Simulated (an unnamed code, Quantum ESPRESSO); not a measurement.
# 2H-WTe2, layer by layer, part 2 of 8

What does each added layer of 2H-WTe2 bring in screening, and what does it do to the gap?

Quantum ESPRESSO 7.5; plane-wave DFT, PBE, GBRV ultrasoft pseudopotentials; geometry by the unnamed code with PAW datasets.

So far: The starting structure; Relaxation with the unnamed code, 1 layer.

### Step 3. SCF with pw.x, 1 layer: no field

The zero-field run is the reference. tefield and dipfield are on already, so that all runs share k-points and boundary.

Level of this step: plane-wave DFT, PBE, GBRV ultrasoft pseudopotentials (Quantum ESPRESSO 7.5).

The input, n1.f0.in:

```
&control
  prefix = 'n1.f0'
  outdir = './out'
  pseudo_dir = './pseudo'
  calculation = 'scf'
  tprnfor = .true.
  tefield = .true.
  dipfield = .true.
/
&system
  ibrav = 0
  nat = 3
  ntyp = 2
  ecutwfc = 40
  ecutrho = 200
  occupations = 'smearing'
  smearing = 'fd'
  degauss = 0.004
  edir = 3
  emaxpos = 0.97
  eopreg = 0.04
  eamp = 0.0
  nbnd = 17
/
&electrons
  conv_thr = 1e-09
  mixing_beta = 0.4
  electron_maxstep = 120
  mixing_mode = 'plain'
/
ATOMIC_SPECIES
  Te  127.6000  te_pbe_v1.uspp.F.UPF
  W   183.8400  w_pbe_v1.2.uspp.F.UPF
CELL_PARAMETERS angstrom
  3.55834960945973 -0.00000000000000 -0.00000000000000
  -1.77917480472987 3.08162115733857 0.00000000000000
  -0.00000000000000 0.00000000000000 20.98363184380000
ATOMIC_POSITIONS crystal
  Te  0.333333333333 0.666666666667 0.413547361732
  W   -0.000000000000 -0.000000000000 0.499999994348
  Te  0.333333333333 0.666666666667 0.586452643920
K_POINTS automatic
  12 12 1 0 0 0
```

Launch:

```console
OMP_NUM_THREADS=1 mpirun -n 4 pw.x -nk 4 -in n1.f0.in > n1.f0.out
```

The program printed:

```text
Program PWSCF v.7.5 starts
[citation notice left out]

     Parallel version (MPI & OpenMP), running on       4 processor cores
     Number of MPI processes:                 4
     Threads/MPI process:                     1

     MPI processes distributed on     1 nodes
[...]
Current dimensions of program PWSCF are:
     Max number of different atomic species (ntypx) = 10
     Max number of k-points (npk) =  40000
     Max angular momentum in pseudopotentials (lmaxx) =  4
     Presently no symmetry can be used with electric field

     K-points division:     npool     =       4
     Subspace diagonalization in iterative solution of the eigenvalue problem:
     a serial algorithm will be used

     G-vector sticks info
     --------------------
     sticks:   dense  smooth     PW     G-vecs:    dense   smooth      PW
     Sum         625     499    163                74027    53241   10081

     Using Slab Decomposition

     bravais-lattice index     =            0
     lattice parameter (alat)  =       6.7243  a.u.
     unit-cell volume          =    1552.7628 (a.u.)^3
     number of atoms/cell      =            3
     number of atomic types    =            2
     number of electrons       =        26.00
     number of Kohn-Sham states=           17
     kinetic-energy cutoff     =      40.0000  Ry
     charge density cutoff     =     200.0000  Ry
     scf convergence threshold =      1.0E-09
     mixing beta               =       0.4000
     number of iterations used =            8  plain     mixing
     Exchange-correlation= SLA  PW   PBE  PBE
                           (   1   4   3   4   0   0   0)

     celldm(1)=   6.724306  celldm(2)=   0.000000  celldm(3)=   0.000000
     celldm(4)=   0.000000  celldm(5)=   0.000000  celldm(6)=   0.000000

     crystal axes: (cart. coord. in units of alat)
               a(1) = (   1.000000  -0.000000  -0.000000 )
               a(2) = (  -0.500000   0.866025   0.000000 )
               a(3) = (  -0.000000   0.000000   5.897012 )

     reciprocal axes: (cart. coord. in units 2 pi/alat)
               b(1) = (  1.000000  0.577350  0.000000 )
               b(2) = (  0.000000  1.154701  0.000000 )
               b(3) = (  0.000000  0.000000  0.169577 )

     PseudoPot. # 1 for Te read from file:
     ./pseudo/te_pbe_v1.uspp.F.UPF
     Pseudo is Ultrasoft + core correction, Zval =  6.0
     Generated by new atomic code, or converted to UPF format
     Using radial grid of  891 points,  5 beta functions with:
                l(1) =   0
                l(2) =   0
                l(3) =   1
                l(4) =   1
                l(5) =   2
     Q(r) pseudized with  6 coefficients,  rinner =    1.800   1.800   1.800
                                                       1.800   1.800

     PseudoPot. # 2 for W  read from file:
     ./pseudo/w_pbe_v1.2.uspp.F.UPF
     Pseudo is Ultrasoft + core correction, Zval = 14.0
     Generated by new atomic code, or converted to UPF format
     Using radial grid of  923 points,  8 beta functions with:
                l(1) =   0
                l(2) =   0
                l(3) =   0
                l(4) =   1
                l(5) =   1
                l(6) =   2
                l(7) =   2
                l(8) =   3
     Q(r) pseudized with  6 coefficients,  rinner =    1.350   1.350   1.350
                                                       1.350   1.350   1.350
                                                       1.350

     atomic species   valence    mass     pseudopotential
     Te                6.00   127.60000     Te( 1.00)
     W                14.00   183.84000     W ( 1.00)

     No symmetry found

   Cartesian axes

     site n.     atom                  positions (alat units)
         1        Te     tau(   1) = (  -0.0000000   0.5773503   2.4386939  )
         2        W      tau(   2) = (   0.0000000   0.0000000   2.9485062  )
         3        Te     tau(   3) = (  -0.0000000   0.5773503   3.4583185  )

     number of k points=    74  Fermi-Dirac smearing, width (Ry)=  0.0040
                       cart. coord. in units 2pi/alat
        k(    1) = (   0.0000000   0.0000000   0.0000000), wk =   0.0138889
        k(    2) = (   0.0000000   0.0962250   0.0000000), wk =   0.0277778
        k(    3) = (   0.0000000   0.1924501   0.0000000), wk =   0.0277778
        k(    4) = (   0.0000000   0.2886751   0.0000000), wk =   0.0277778
        k(    5) = (   0.0000000   0.3849002   0.0000000), wk =   0.0277778
        k(    6) = (   0.0000000   0.4811252   0.0000000), wk =   0.0277778
        k(    7) = (   0.0000000  -0.5773503   0.0000000), wk =   0.0138889
        k(    8) = (   0.0833333   0.0481125   0.0000000), wk =   0.0277778
        k(    9) = (   0.0833333   0.1443376   0.0000000), wk =   0.0277778
        k(   10) = (   0.0833333   0.2405626   0.0000000), wk =   0.0277778
[...]
k(   74) = (  -0.5000000  -0.8660254   0.0000000), wk =   0.0138889

     Dense  grid:    74027 G-vectors     FFT dimensions: (  32,  32, 180)

     Smooth grid:    53241 G-vectors     FFT dimensions: (  27,  27, 160)

     Initial potential from superposition of free atoms

     starting charge      25.8992, renormalised to      26.0000

     negative rho (up, down):  6.618E-02 0.000E+00

     Adding external electric field

     Computed dipole along edir(3) :
        Dipole               -0.0000 Ry au,         -0.0000 Debye
        Dipole field         -0.0000 Ry au,

        Potential amp.        0.0000 Ry
        Total length         38.0672 bohr

     Starting wfcs are   21 randomized atomic wfcs

     Self-consistent Calculation

     iteration #  1     ecut=    40.00 Ry     beta= 0.40
     Davidson diagonalization with overlap
     ethr =  1.00E-02,  avg # of iterations =  2.0

     Threshold (ethr) on eigenvalues was too large:
     Diagonalizing with lowered threshold

     Davidson diagonalization with overlap
     ethr =  4.90E-04,  avg # of iterations =  1.2

     negative rho (up, down):  6.746E-02 0.000E+00

     Adding external electric field

     Computed dipole along edir(3) :
        Dipole                0.0000 Ry au,          0.0000 Debye
        Dipole field          0.0000 Ry au,

        Potential amp.       -0.0000 Ry
        Total length         38.0672 bohr

     total energy              =    -212.10105585 Ry
     estimated scf accuracy    <       0.13849289 Ry

     iteration #  2     ecut=    40.00 Ry     beta= 0.40
[...]
negative rho (up, down):  6.751E-02 0.000E+00

[...]
Dipole                0.0000 Ry au,          0.0001 Debye
[...]
total energy              =    -212.10673266 Ry
     estimated scf accuracy    <       0.27260435 Ry

     iteration #  3     ecut=    40.00 Ry     beta= 0.40
[...]
negative rho (up, down):  6.868E-02 0.000E+00

[...]
Dipole                0.0001 Ry au,          0.0003 Debye
[...]
total energy              =    -212.14081321 Ry
     estimated scf accuracy    <       0.00842939 Ry

     iteration #  4     ecut=    40.00 Ry     beta= 0.40
[...]
negative rho (up, down):  6.925E-02 0.000E+00

[...]
Dipole               -0.0005 Ry au,         -0.0012 Debye
[...]
total energy              =    -212.14156948 Ry
     estimated scf accuracy    <       0.00103915 Ry

     iteration #  5     ecut=    40.00 Ry     beta= 0.40
[...]
negative rho (up, down):  6.936E-02 0.000E+00

[...]
Dipole                0.0022 Ry au,          0.0055 Debye
[...]
total energy              =    -212.14175256 Ry
     estimated scf accuracy    <       0.00028526 Ry

     iteration #  6     ecut=    40.00 Ry     beta= 0.40
[...]
negative rho (up, down):  6.935E-02 0.000E+00

[...]
Dipole               -0.0016 Ry au,         -0.0040 Debye
[...]
total energy              =    -212.14180074 Ry
     estimated scf accuracy    <       0.00003041 Ry

     iteration #  7     ecut=    40.00 Ry     beta= 0.40
[...]
negative rho (up, down):  6.926E-02 0.000E+00

[...]
Dipole               -0.0001 Ry au,         -0.0002 Debye
[...]
total energy              =    -212.14180339 Ry
     estimated scf accuracy    <       0.00002313 Ry

     iteration #  8     ecut=    40.00 Ry     beta= 0.40
[...]
negative rho (up, down):  6.922E-02 0.000E+00

[...]
Dipole                0.0001 Ry au,          0.0004 Debye
[...]
total energy              =    -212.14180565 Ry
     estimated scf accuracy    <       0.00000076 Ry

     iteration #  9     ecut=    40.00 Ry     beta= 0.40
[...]
negative rho (up, down):  6.917E-02 0.000E+00

[...]
Dipole               -0.0000 Ry au,         -0.0001 Debye
[...]
total energy              =    -212.14180595 Ry
     estimated scf accuracy    <       0.00000010 Ry

     iteration # 10     ecut=    40.00 Ry     beta= 0.40
[...]
negative rho (up, down):  6.917E-02 0.000E+00

[...]
Dipole               -0.0000 Ry au,         -0.0000 Debye
[...]
total energy              =    -212.14180597 Ry
     estimated scf accuracy    <       0.00000003 Ry

     iteration # 11     ecut=    40.00 Ry     beta= 0.40
[...]
negative rho (up, down):  6.917E-02 0.000E+00

[...]
Dipole                0.0000 Ry au,          0.0000 Debye
[...]
total energy              =    -212.14180597 Ry
     estimated scf accuracy    <          8.3E-09 Ry

     iteration # 12     ecut=    40.00 Ry     beta= 0.40
[...]
negative rho (up, down):  6.917E-02 0.000E+00

[...]
Dipole               -0.0000 Ry au,         -0.0001 Debye
[...]
End of self-consistent calculation

          k = 0.0000 0.0000 0.0000 (  6643 PWs)   bands (ev):

   -73.7746 -37.9730 -37.9313 -37.9313 -12.7680 -11.6097  -5.3470  -1.7396
    -1.5735  -1.5735  -0.6644  -0.6644  -0.2438   3.2710   3.2710   3.5220
     3.5220

          k = 0.0000 0.0962 0.0000 (  6643 PWs)   bands (ev):

   -73.7744 -37.9717 -37.9377 -37.9329 -12.6687 -11.5449  -5.2321  -1.8857
    -1.8462  -1.4924  -0.8123  -0.6675  -0.2537   2.9269   2.9508   3.3257
     3.3947

          k = 0.0000 0.1925 0.0000 (  6632 PWs)   bands (ev):

   -73.7738 -37.9684 -37.9551 -37.9370 -12.3801 -11.3574  -4.9060  -2.5477
    -2.2698  -1.2648  -1.1649  -0.8396  -0.3513   2.1890   2.5331   2.8877
     3.6620

          k = 0.0000 0.2887 0.0000 (  6636 PWs)   bands (ev):

   -73.7731 -37.9789 -37.9638 -37.9427 -11.9334 -11.0711  -4.4556  -3.4469
    -2.8842  -1.5658  -1.1797  -0.9421  -0.6261   1.8205   2.4448   2.6195
     3.9059

          k = 0.0000 0.3849 0.0000 (  6638 PWs)   bands (ev):

   -73.7723 -38.0026 -37.9590 -37.9486 -11.3959 -10.7370  -4.6103  -3.7588
    -3.6418  -1.9064  -1.4265  -0.8791  -0.6142   1.8552   2.1403   3.0190
     4.0536

          k = 0.0000 0.4811 0.0000 (  6642 PWs)   bands (ev):

   -73.7717 -38.0200 -37.9555 -37.9528 -10.9047 -10.4481  -5.3599  -4.2687
    -3.4662  -2.1289  -1.5388  -0.8415  -0.3850   2.0131   2.0707   3.4318
     3.7273

[...]
the Fermi energy is     0.8067 ev

!    total energy              =    -212.14180597 Ry
     estimated scf accuracy    <          2.7E-10 Ry
     smearing contrib. (-TS)   =      -0.00000018 Ry
     internal energy E=F+TS    =    -212.14180579 Ry

     The total energy is F=E-TS. E is the sum of the following terms:
     one-electron contribution =    -906.66106083 Ry
     hartree contribution      =     453.54105402 Ry
     xc contribution           =     -70.15346089 Ry
     ewald contribution        =     311.13166190 Ry
     electric field correction =       0.00000000 Ry

     convergence has been achieved in  12 iterations

     negative rho (up, down):  6.917E-02 0.000E+00

     Forces acting on atoms (cartesian axes, Ry/au):

     atom    1 type  1   force =    -0.00000002   -0.00000008   -0.00486191
     atom    2 type  2   force =    -0.00000000    0.00000015    0.00000246
     atom    3 type  1   force =     0.00000002   -0.00000006    0.00485946

     Total force =     0.006874     Total SCF correction =     0.000036

[...]
=------------------------------------------------------------------------------=
   JOB DONE.
=------------------------------------------------------------------------------=
```

This step gave:

```
free energy                          : -2886.3363 eV
Fermi energy                         : 0.8067 eV
dipole along the normal              : -2.08e-5 e·Å
valence top, on the run's zero       : 0.2772 eV
conduction bottom, on the run's zero : 1.333 eV
gap by band count                    : 1.055 eV
```

The run needed 12 iterations to bring the estimated error under 1e-09 Ry; the largest force on any atom, held or free, is 0.13 eV/Å.

### Step 4. Electrostatic potential, 1 layer

The vacuum level is read from the electrostatic potential (plot_num = 11), averaged over planes.

The input, n1.f0.pot.in:

```
&inputpp
  prefix = 'n1.f0'
  outdir = './out'
  filplot = 'n1.f0.pot.dat'
  plot_num = 11
/
```

Launch:

```console
OMP_NUM_THREADS=1 mpirun -n 4 pp.x -in n1.f0.pot.in > n1.f0.pot.out
```

The program printed:

```text
[banner, memory and clock lines left out]
Program POST-PROC v.7.5 starts

          URL

     ./out/n1.f0.save/

     IMPORTANT: XC functional enforced from input :
     Exchange-correlation= PBE
                           (   1   4   3   4   0   0   0)
     Any further DFT definition will be discarded
     Please, verify this is what you really want

     negative rho (up, down):  6.917E-02 0.000E+00

     Adding external electric field

     Computed dipole along edir(3) :
        Dipole               -0.0000 Ry au,         -0.0001 Debye
        Dipole field         -0.0000 Ry au,

        Potential amp.        0.0000 Ry
        Total length         38.0672 bohr

     Calling punch_plot, plot_num =  11

     Adding external electric field

     Computed dipole along edir(3) :
        Dipole               -0.0000 Ry au,         -0.0001 Debye
        Dipole field         -0.0000 Ry au,

        Potential amp.        0.0000 Ry
        Total length         38.0672 bohr

     Writing data to file  n1.f0.pot.dat
     Message from routine chdens:
     namelist plot not found or invalid, exiting
```

This step gave:

- slope of the potential above: 9.71e-5 eV/Å
- upper vacuum line continued to the top atoms, over the valence top: 4.642 eV
- slope of the potential below: -7.93e-5 eV/Å
- lower vacuum line continued to the bottom atoms, over the valence top: 4.642 eV
- vacuum level at the upper face over the valence top of the mesh: 4.643 eV
- vacuum level at the lower face over the valence top of the mesh: 4.642 eV

Electrostatic potential energy of an electron, with the sawtooth; zero at the highest filled level of the SCF mesh. Table of potential energy, planar mean by z:

| z (Å) | potential energy, planar mean (eV) |
| --- | --- |
| 0 | 4.64 |
| 1 | 4.64 |
| 2 | 4.64 |
| 3 | 4.64 |
| 4 | 4.64 |
| 5 | 4.64 |
| 6 | 4.60 |
| 7 | 4.03 |
| 8 | 4.43 |
| 9 | 15.8 |
| 10 | -6.80 |
| 11 | -6.67 |
| 12 | 16.3 |
| 13 | 4.00 |
| 14 | 4.06 |
| 15 | 4.60 |
| 16 | 4.64 |
| 17 | 4.64 |
| 18 | 4.64 |
| 19 | 4.64 |
| 20 | 4.64 |

### Step 5. SCF with pw.x, 1 layer: field 0.1 V/Å

eamp is the field in Hartree atomic units (1 a.u. = 51.42 V/Å). With dipfield on, it is the field in the vacuum beside an isolated sheet. The run starts from the density of the one before.

n1.f1.in, as its differences from the input of step 3:

```diff
@@ -1,3 +1,3 @@
 &control
-  prefix = 'n1.f0'
+  prefix = 'n1.f1'
   outdir = './out'
@@ -21,3 +21,3 @@
   eopreg = 0.04
-  eamp = 0.0
+  eamp = 0.00194469
   nbnd = 17
@@ -29,2 +29,3 @@
   mixing_mode = 'plain'
+  startingpot = 'file'
 /
```

Launch:

```console
cp -r out/n1.f0.save out/n1.f1.save
OMP_NUM_THREADS=1 mpirun -n 4 pw.x -nk 4 -in n1.f1.in > n1.f1.out
```

The program printed:

```text
[banner, memory and clock lines left out]
Program PWSCF v.7.5 starts
[...]
number of electrons       =        26.00
     number of Kohn-Sham states=           17
     kinetic-energy cutoff     =      40.0000  Ry
     charge density cutoff     =     200.0000  Ry
[...]
number of k points=    74  Fermi-Dirac smearing, width (Ry)=  0.0040
[...]
Dense  grid:    74027 G-vectors     FFT dimensions: (  32,  32, 180)
[...]
The initial density is read from file :
[...]
negative rho (up, down):  6.917E-02 0.000E+00
[...]
Starting wfcs are   21 randomized atomic wfcs
[...]
negative rho (up, down):  6.925E-02 0.000E+00
[...]
estimated scf accuracy    <       0.01484520 Ry
[...]
negative rho (up, down):  6.925E-02 0.000E+00
[...]
estimated scf accuracy    <       0.20486274 Ry
[...]
negative rho (up, down):  6.925E-02 0.000E+00
[...]
estimated scf accuracy    <       0.00010117 Ry
[...]
negative rho (up, down):  6.924E-02 0.000E+00
[...]
estimated scf accuracy    <       0.00004686 Ry
[...]
negative rho (up, down):  6.923E-02 0.000E+00
[...]
estimated scf accuracy    <       0.00001280 Ry
[...]
negative rho (up, down):  6.920E-02 0.000E+00
[...]
estimated scf accuracy    <       0.00000013 Ry
[...]
negative rho (up, down):  6.919E-02 0.000E+00
[...]
estimated scf accuracy    <       0.00000003 Ry
[...]
negative rho (up, down):  6.917E-02 0.000E+00
[...]
estimated scf accuracy    <          8.3E-09 Ry
[...]
negative rho (up, down):  6.917E-02 0.000E+00
[...]
estimated scf accuracy    <          2.2E-09 Ry
[...]
negative rho (up, down):  6.917E-02 0.000E+00
[...]
Computed dipole along edir(3) :
        Dipole                0.0721 Ry au,          0.1832 Debye
        Dipole field          0.0006 Ry au,
        E field amplitude [Ha a.u.]:  1.9447E-03
        Potential amp.        0.1036 Ry
        Total length         38.0672 bohr
[...]
the Fermi energy is     0.8208 ev
!    total energy              =    -212.14194642 Ry
     estimated scf accuracy    <          7.4E-10 Ry
     smearing contrib. (-TS)   =      -0.00000018 Ry
     internal energy E=F+TS    =    -212.14194624 Ry
[...]
one-electron contribution =    -906.65990340 Ry
     hartree contribution      =     453.53996614 Ry
     xc contribution           =     -70.15343254 Ry
     ewald contribution        =     311.13166190 Ry
     electric field correction =      -0.00023834 Ry
     convergence has been achieved in  10 iterations
     negative rho (up, down):  6.917E-02 0.000E+00
[...]
Total force =     0.006911     Total SCF correction =     0.000148
[...]
```

Read from the output:

| Quantity | Value |
| --- | --- |
| free energy | -2886.3382 eV |
| Fermi energy | 0.8208 eV |
| dipole along the normal | 0.03814 e·Å |
| valence top, on the run's zero | 0.2913 eV |
| conduction bottom, on the run's zero | 1.347 eV |

### Step 6. Potential by pp.x, 1 layer

The input, n1.f1.pot.in:

```
&inputpp
  prefix = 'n1.f1'
  outdir = './out'
  filplot = 'n1.f1.pot.dat'
  plot_num = 11
/
```

Launch:

```console
OMP_NUM_THREADS=1 mpirun -n 4 pp.x -in n1.f1.pot.in > n1.f1.pot.out
```

Read from the output:

- slope of the potential above: 0.1001 eV/Å
- upper vacuum line continued to the top atoms, over the valence top: 4.509 eV
- slope of the potential below: 0.09990 eV/Å
- lower vacuum line continued to the bottom atoms, over the valence top: 4.776 eV

The slope in the vacuum is 0.100 eV/Å for an applied 0.10 V/Å, as it should be.

[end of part 2 of 8]

[Logs are printed without paths, hosts, clocks, repeated set-up lines and the standing remarks that a program may print on its own settings, such as how far it seeks lower states.]

[Hosts, paths, dates, database ids (printed as entryN), source tags and the programs' standing remarks are cut or masked in the printed files.]

[Maps of the electrostatic potential energy from the unnamed code leave out the sawtooth potential of an applied field or a dipole correction, so their vacuum need not be flat; planar profiles and work functions include it.]
